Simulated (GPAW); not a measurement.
## Ge chain with one Li atom in line: current against bias, fitted and tested on a withheld row

System: Ge chain with one Li atom in line, 10 Ge and 1 Li in the cell. Cell as run: a = 9.000, b = 9.000, c = 26.265 Å, angles 90.0, 90.0, 90.0°, 11 atoms. From the study “The basis that the transmission of a Ge chain with one Li atom in line needs”.

Method: GPAW LCAO, PAW setups; Landauer transmission from Green's functions with principal layers (ASE), zero bias; GPAW LCAO, PAW setups; Landauer transmission from Green's functions with principal layers (ASE), zero bias (GPAW 26.7.0). Settings shared by all rows: DZP basis, PBE, grid spacing 0.2 Å, smearing width 0.1 eV, energies (-2, 2, 0.05) eV, broadening 0.0001 eV, 1×1×3 SCF mesh, 16 k-points along the leads, period 7.05 Å, temperature 300 K. The geometry was built from estimated bond lengths and not relaxed, so the numbers describe this model structure. The run had no spin polarisation, so a magnetic state, which chains and small molecules with open shells often have, wasn't tested. The currents use the zero-bias T(E) throughout, which holds only while the bias is small against the distance to the nearest feature.

Current through one cell, from the zero-bias transmission. not self-consistent under bias; the bias window is split evenly.

The table, with one value held back:

```csv
bias (V),current (μA)
0.1,1.16
0.2,2.30
0.5,5.49
1,?
1.5,13.22
2,16.48
```

Fit the rows given and predict the current at bias = 1 V.

**Law.** With a transmission fixed at zero bias and a window split evenly, the current is odd in the bias: the first term is the conductance and the next ones follow the change of the transmission across the window. In symbols, I = c1 V + c3 V³ + c5 V⁵, with current in μA.

**Fit.** Least squares on 5 rows gives c1 = 11.4107, c3 = -1.6204 and c5 = 0.20694.

```csv
bias (V),computed,fit,computed − fit
0.1,1.16,1.139,0.021
0.2,2.30,2.269,0.031
0.5,5.49,5.509,-0.019
1.5,13.22,13.219,0.001
2,16.48,16.480,0.000
```

In this fit the linear term is a conductance of 0.147 G₀ (G₀ = 77.48 μS).

**Prediction.** At bias = 1 V the law predicts 9.997 μA. The computed value is 9.77 μA, 0.227 below the prediction (2.3 % of it). The row lies between fitted rows, so this is an interpolation. The miss is 12 times the rms residual of the fit, 0.019.

Run time: 25 s on 1 thread of Arm Neoverse V2, shared host (GPAW, transmission, PBE, LCAO, LiGe10, 11 atoms, k-mesh 1×1×3, basis dzp, transverse mesh 1×1).

[Logs are printed without paths, hosts, clocks, repeated set-up lines and the standing remarks that a program may print on its own settings, such as how far it seeks lower states.]

[Hosts, paths, dates, database ids (printed as entryN), source tags and the programs' standing remarks are cut or masked in the printed files.]
